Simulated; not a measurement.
# MgI2/MgI2 (1T bilayer): band edges against the vacuum level

Aim: where the band edges of MgI2/MgI2 (1T bilayer) lie below the vacuum, level by level.

Calculated with an electronic-structure code; density functionals and G0W0, plane waves, PAW, Coulomb interaction cut off across the vacuum.

Most raw output is cut from this account.

## Step 1: Starting point

The cell holds 6 atoms: 2 Mg and 4 I. Its edges and angles: a = 4.129 Å, b = 4.129 Å, c = 43.600 Å, α = 90.0°, β = 90.0°, γ = 120.0°. It derives from I2Mg1. Regions: layer 1 (MgI2), 3 atoms (1 Mg and 2 I); layer 2 (MgI2), 3 atoms (1 Mg and 2 I). Vacuum lies along c.

Structure file:

```cif
data_structure
_symmetry_space_group_name_H-M 'P 1'
_symmetry_Int_Tables_number 1
_cell_length_a 4.1288
_cell_length_b 4.1288
_cell_length_c 43.6000
_cell_angle_alpha 90.000
_cell_angle_beta 90.000
_cell_angle_gamma 120.000
_cell_volume 643.66
loop_
_atom_site_label
_atom_site_type_symbol
_atom_site_fract_x
_atom_site_fract_y
_atom_site_fract_z
_atom_site_occupancy
Mg1 Mg 0.00000 0.00000 0.42150 1
I2 I 0.33333 0.66667 0.45996 1
I3 I 0.66667 0.33333 0.38297 1
Mg4 Mg 0.33333 0.66667 0.57850 1
I5 I 0.00000 0.00000 0.61703 1
I6 I 0.66667 0.33333 0.54004 1
```

The structure was relaxed with PBE-D3(BJ). In the band run's own cell and settings the largest force is 0.10 eV/Å. The runs that relaxed it are not among those shown. Spin-orbit coupling is left out unless a step names it. The default PAW set here is soft_2. Its files were made with PBE. The Coulomb interaction is cut off across the vacuum.

## Step 2: PBE, 6×6×1 mesh

Levels along a band path, at the cheap level, show where the edges lie and whether the meshes to come will hold them.

This step: DFT, PBE, plane waves, PAW.

input.yaml

```yaml
crystal:
  lattice:
    - [4.1287607801, 0.0, 0.0]
    - [-2.06438039, 3.5756117217, 0.0]
    - [0.0, 0.0, 43.6]
  atoms:
    - { symbol: Mg, position: [0.0, 0.0, 0.4215036239] }
    - { symbol: I, position: [0.3333333333, 0.6666666667, 0.4599560001] }
    - { symbol: I, position: [0.6666666667, 0.3333333333, 0.3829690009] }
    - { symbol: Mg, position: [0.3333333333, 0.6666666667, 0.5785012685] }
    - { symbol: I, position: [0.0, 0.0, 0.6170309991] }
    - { symbol: I, position: [0.6666666667, 0.3333333333, 0.540040629] }
  periodic: [true, true, false]
kpoints:
  mp_grid: { grid: [6, 6, 1] }
  band_path:
    path:
      - [0, 0, 0]
      - [0.5, 0, 0]
      - [0.3333333333333, 0.3333333333333, 0]
      - [0, 0, 0]
    npoints: 10
hamiltonian:
  xc: pbe
scf:
  occupations: { method: fermi_dirac, width: 0.02 }
  n_extra_bands: 6
output:
  eigenvalues: true
  forces: true
  stress: true
  write_density: true
  write_potential: true
  elf: true
  volumetric_format: npy
```

Started as:

```console
$ dft run input.yaml --threads 4 --pin off --max-ram 17510MiB --backend cpu --events-out ev --progress --plain --runs-dir out
```

Wall time 22 s (4 threads of Arm Neoverse V1, shared host); peak memory 1.4 GiB; 85 s of CPU time.

Numbers from this step:

| Quantity | Value |
| --- | --- |
| filled bands | 44 |
| gap | 3.545 eV |
| valence top at | Γ |
| conduction bottom at | M |
| least direct gap | 3.956 eV |
| cell height | 43.60 Å |
| thickness between outer atoms | 10.21 Å |
| ionisation potential (top face) | 6.324 eV |
| electron affinity (top face) | 2.779 eV |

The gap is indirect, with the least direct gap 0.41 eV higher.

Planar mean of the electrostatic potential energy against height above the sheet's middle:

```
height above the sheet's middle (Å)  planar mean of the electrostatic potential energy (eV)
                              -12.0                                                 0.00263
                              -11.5                                                 0.00263
                              -11.0                                                 0.00264
                              -10.5                                                 0.00265
                              -10.0                                                 0.00264
                               -9.5                                                 0.00258
                               -9.0                                                 0.00223
                               -8.5                                                  5.2e-4
                               -8.0                                                -0.00696
                               -7.5                                                 -0.0415
                               -7.0                                                  -0.192
                               -6.5                                                  -0.873
                               -6.0                                                   -3.82
                               -5.5                                                   -6.58
                               -5.0                                                   -6.64
                               -4.5                                                   -7.88
                               -4.0                                                   -7.38
                               -3.5                                                   -10.9
                               -3.0                                                   -8.40
                               -2.5                                                   -7.65
                               -2.0                                                   -7.15
                               -1.5                                                   -6.54
                               -1.0                                                   -5.20
                               -0.5                                                   -1.47
                                0.0                                                  -0.623
                                0.5                                                   -1.47
                                1.0                                                   -5.20
                                1.5                                                   -6.55
                                2.0                                                   -7.15
                                2.5                                                   -7.66
                                3.0                                                   -8.40
                                3.5                                                   -10.9
                                4.0                                                   -7.38
                                4.5                                                   -7.89
                                5.0                                                   -6.65
                                5.5                                                   -6.58
                                6.0                                                   -3.82
                                6.5                                                  -0.879
                                7.0                                                  -0.198
                                7.5                                                 -0.0468
                                8.0                                                 -0.0123
                                8.5                                                -0.00477
                                9.0                                                -0.00306
                                9.5                                                -0.00270
                               10.0                                                -0.00264
                               10.5                                                -0.00263
                               11.0                                                -0.00264
                               11.5                                                -0.00265
                               12.0                                                -0.00265
```

## Step 3: HSE06, 3×3×1 mesh

HSE06 mixes in a quarter of exact exchange at short range. Exchange couples all pairs of k points, which makes a full band path dear, so levels are read on the mesh and at chosen points.

This step: DFT, HSE06, plane waves, PAW.

Changes to input.yaml since step 2:

```diff
@@ -14,14 +14,10 @@
 kpoints:
-  mp_grid: { grid: [6, 6, 1] }
+  mp_grid: { grid: [3, 3, 1] }
   band_path:
-    path:
-      - [0, 0, 0]
-      - [0.5, 0, 0]
-      - [0.3333333333333, 0.3333333333333, 0]
-      - [0, 0, 0]
-    npoints: 10
+    path: [[0.0, 0.0, 0.0], [0.5, 0.0, 0.0], [0.3333333333, 0.3333333333, 0.0]]
+    npoints: 1
 hamiltonian:
-  xc: pbe
+  xc: hse06
 scf:
-  occupations: { method: fermi_dirac, width: 0.02 }
+  occupations: { method: fixed }
   n_extra_bands: 6
@@ -29,4 +25,2 @@
   eigenvalues: true
-  forces: true
-  stress: true
   write_density: true
```

Elapsed: 2.1 min, on 4 threads; peak memory 5 GiB; 8 min of CPU time.

This step gave:

| Quantity | Value |
| --- | --- |
| gap | 4.500 eV |
| valence top at | Γ |
| conduction bottom at | M |
| least direct gap | 4.972 eV |
| cell height | 43.60 Å |
| thickness between outer atoms | 10.21 Å |
| ionisation potential (top face) | 6.976 eV |
| electron affinity (top face) | 2.476 eV |
| exact-exchange fraction | 0.25 |

The gap stands +0.96 eV against PBE.

## Step 4: G0W0@PBE, 427 bands, 3×3×1 mesh

Now the one-shot GW correction: screening in the RPA, then the self-energy of the levels asked for.

This step: G0W0 on PBE, plane waves, PAW.

Changes to input.yaml since step 3:

```diff
@@ -15,15 +15,11 @@
   mp_grid: { grid: [3, 3, 1] }
-  band_path:
-    path: [[0.0, 0.0, 0.0], [0.5, 0.0, 0.0], [0.3333333333, 0.3333333333, 0.0]]
-    npoints: 1
 hamiltonian:
-  xc: hse06
+  xc: pbe
 scf:
   occupations: { method: fixed }
-  n_extra_bands: 6
-output:
-  eigenvalues: true
-  write_density: true
-  write_potential: true
-  elf: true
-  volumetric_format: npy
+gw:
+  n_empty_bands: 383
+  ecut_chi: 41
+  qp_bands: [v2, c2]
+  qp_kpoints: band_edges
+  screening: { model: contour_deformation }
```

The job ended after 2.1 min (4 threads; peak memory 4.3 GiB).

Numbers from this step:

```yaml
bands_summed: 427
plane_waves_in_the_screening_matrix: 381
g0w0_gap_on_the_mesh: 5.506 eV
k_of_the_valence_top: 0, 0, 0
k_of_the_conduction_bottom: 0, 0, 0
starting_gap_on_the_mesh: 3.943 eV
least_direct_g0w0_gap_on_the_computed_points: 5.506 eV
```

The gap on the mesh goes from 3.94 eV to 5.51 eV, a correction of +1.56 eV. Between the two edge states, bare exchange in place of the xc potential would open the gap by 6.93 eV, and correlation takes back 5.37 eV. The start differs from the 3.54 eV found before because this mesh misses an edge.

## Step 5: G0W0@PBE, 993 bands, 3×3×1 mesh

Bands and screening cutoff are moved together, since each hides the error of the other.

Changes to input.yaml since step 4:

```diff
@@ -19,5 +19,6 @@
   occupations: { method: fixed }
+  convergence: { dr2_threshold: 1.0e-10 }
 gw:
-  n_empty_bands: 383
-  ecut_chi: 41
+  n_empty_bands: 949
+  ecut_chi: 75.0
   qp_bands: [v2, c2]
```

Elapsed: 12 min, on 4 threads; peak memory 13 GiB; 45 min of CPU time.

Numbers from this step:

| Item | Value |
| --- | --- |
| bands summed | 993 |
| plane waves in the screening matrix | 895 |
| G0W0 gap on the mesh | 5.698 eV |
| k of the valence top | 0, 0, 0 |
| k of the conduction bottom | 0, 0, 0 |
| starting gap on the mesh | 3.943 eV |
| least direct G0W0 gap on the computed points | 5.698 eV |

Against the run with 3×3×1 mesh, 383 empty bands, screening to 41 eV, the gap moves by +0.19 eV.

## Step 6: Edges on one scale

Energies in eV below the vacuum level of the top face. Times are wall times on 4 threads of Arm Neoverse V1, shared host, good to a factor of about two.

```
              level   mesh  ionisation potential  electron affinity  difference     time
                PBE  6×6×1                  6.32               2.78        3.54     22 s
              HSE06  3×3×1                  6.98               2.48        4.50  2.1 min
G0W0@PBE, 427 bands  3×3×1                  7.05               1.54        5.51  2.1 min
G0W0@PBE, 993 bands  3×3×1                  7.39               1.69        5.70   12 min
```

## Step 7: What came out

```yaml
pbe: IP 6.32 eV, EA 2.78 eV
hse06: IP 6.98 eV, EA 2.48 eV
g0w0_pbe_993_bands_short_of_the_band_limit: IP 7.39 eV, EA 1.69 eV
estimated_g0w0_limit: IP 7.65 eV, EA 1.80 eV
known_limits: not at the basis limit; coarse mesh for a sheet; no spin-orbit coupling
```

From 427 to 993 bands the ionisation potential grows by +0.34 eV while the gap changes by +0.19 eV. A line in one over the bands estimates limits of 7.65 eV and 1.80 eV. The 3×3×1 mesh misses a band edge: over a band path and the mesh of a run apart the PBE gap is 3.54 eV, so the G0W0 gap over the zone may lie about 0.40 eV below its value on the mesh. Absolute G0W0 levels, the valence edge above all, usually converge more slowly with bands than the gap, and all values hold for this one mesh. The mesh in the plane is coarse for a sheet; gap and any exciton binding can still move on denser ones. The many-body steps are scalar-relativistic: spin-orbit coupling is not in them.

[Paths, hosts, dates, memory and timing lines, banners, echoed tables and standing remarks are left out of the program output.]

[Logs are printed without paths, hosts, clocks, repeated set-up lines and the standing remarks that a program may print on its own settings, such as how far it seeks lower states.]

[Runs of the session that timed out or met a known fault of the program may be left out.]

[Cells called generated may have been cut or substituted from an entry of the Crystallography Open Database or the Materials Project.]

[Hosts, paths, dates, database ids (printed as entryN), source tags and the programs' standing remarks are cut or masked in the printed files.]
